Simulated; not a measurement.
# Na3SF (built on the sites of a database entry of Ag3SI), mode at q = (-0.5, -0.5, -0.5) of 69.5i cm⁻¹, pattern of space group no. 15: energy from the parent against largest atomic shift, fitted and tested on a withheld row

System: Na3SF (built on the sites of a database entry of Ag3SI), mode at q = (-0.5, -0.5, -0.5) of 69.5i cm⁻¹, pattern of space group no. 15, 6 Na, 2 S and 2 F in the cell. Cell as run: a = 6.215, b = 6.215, c = 6.216 Å, angles 90.0, 60.0, 60.0°, 10 atoms. From the study “Na3SF (built on the sites of a database entry of Ag3SI): a soft mode frozen in”.

Method: DFT PBEsol, scalar-relativistic, plane waves, PAW. Settings shared by all rows: cutoff 420 eV, 6×6×6 k-mesh. Of the 4 patterns followed to their end from this parent, this one ends 0.208 meV/atom above the lowest, Imma. Another end point lies within 1 meV/atom; how such a difference moves with mesh and cutoff was not tested. Each path keeps the symmetry of its pattern, so a lower phase may lie along a pattern not tried. The q mesh stands for a supercell only 8.8 Å across, so branches between the solved wavevectors are rough. The starting cell was built on a prototype and not taken from a measurement, so the phase need not exist.

Results; the value marked ? is withheld:

```tsv
largest atomic shift (Å)	energy from the parent (meV/atom)
0	0.00
0.04	-0.19
0.08	?
0.14	-2.12
0.22	-4.46
0.32	-6.34
0.45	-1.03
0.6	31.43
```

**Question.** Fit the rows given and predict the energy from the parent at largest atomic shift = 0.08 Å.

**Law.** Measured from the parent, where it is zero, the energy is expanded in even powers of the amplitude, as for a mode whose two signs are alike. In symbols, E = c2 u² + c4 u⁴ + c6 u⁶, with energy from the parent in meV/atom.

**Fit.** Least squares on 6 rows gives c2 = -118.696, c4 = 546.744 and c6 = 70.7805.

```tsv
largest atomic shift (Å)	computed	fit	computed − fit
0.04	-0.19	-0.189	-0.001
0.14	-2.12	-2.116	-0.004
0.22	-4.46	-4.456	-0.004
0.32	-6.34	-6.345	0.005
0.45	-1.03	-1.028	-0.002
0.6	31.43	31.430	0.000
```

The quadratic term is negative, so the parent is unstable along this mode; the fit's minimum lies at u = 0.326 Å, 6.35 meV/atom down.

**Prediction.** At largest atomic shift = 0.08 Å the law predicts -0.737 meV/atom. The computed value is -0.74 meV/atom, within one unit of its last digit of the prediction. The row lies between fitted rows, so this is an interpolation. The miss is of the size of the rounding of the printed values.

Measured cost of this study's runs, whether or not they are used above (PBEsol, Na3SF, cutoff 420 eV), all on 8 threads of Intel Xeon 6975P-C (Granite Rapids), shared host:

| run | atoms | k-mesh | q-mesh | runs | wall time |
| --- | --- | --- | --- | --- | --- |
| SCF | 5 | 4×4×4 | – | 1 | 0.47 s |
| cell relaxation | 5 | 4×4×4 | – | 1 | 6.5 s |
| cell relaxation | 5 | 6×6×6 | – | 2 | 2.2 to 3.5 s each |
| DFPT phonons and Raman tensors | 5 | 6×6×6 | – | 1 | 77 s |
| DFPT phonons | 5 | 6×6×6 | 2×2×2 | 1 | 62 s |
| SCF | 10 | 6×4×4 | – | 9 | 1.9 to 2.5 s each |
| cell relaxation | 10 | 6×4×4 | – | 1 | 20 s |
| SCF | 10 | 6×6×6 | – | 26 | 1.6 to 5.9 s each |
| cell relaxation | 10 | 6×6×6 | – | 2 | 15 to 41 s each |

[Logs are printed without paths, hosts, clocks, repeated set-up lines and the standing remarks that a program may print on its own settings, such as how far it seeks lower states.]

[Hosts, paths, dates, database ids (printed as entryN), source tags and the programs' standing remarks are cut or masked in the printed files.]
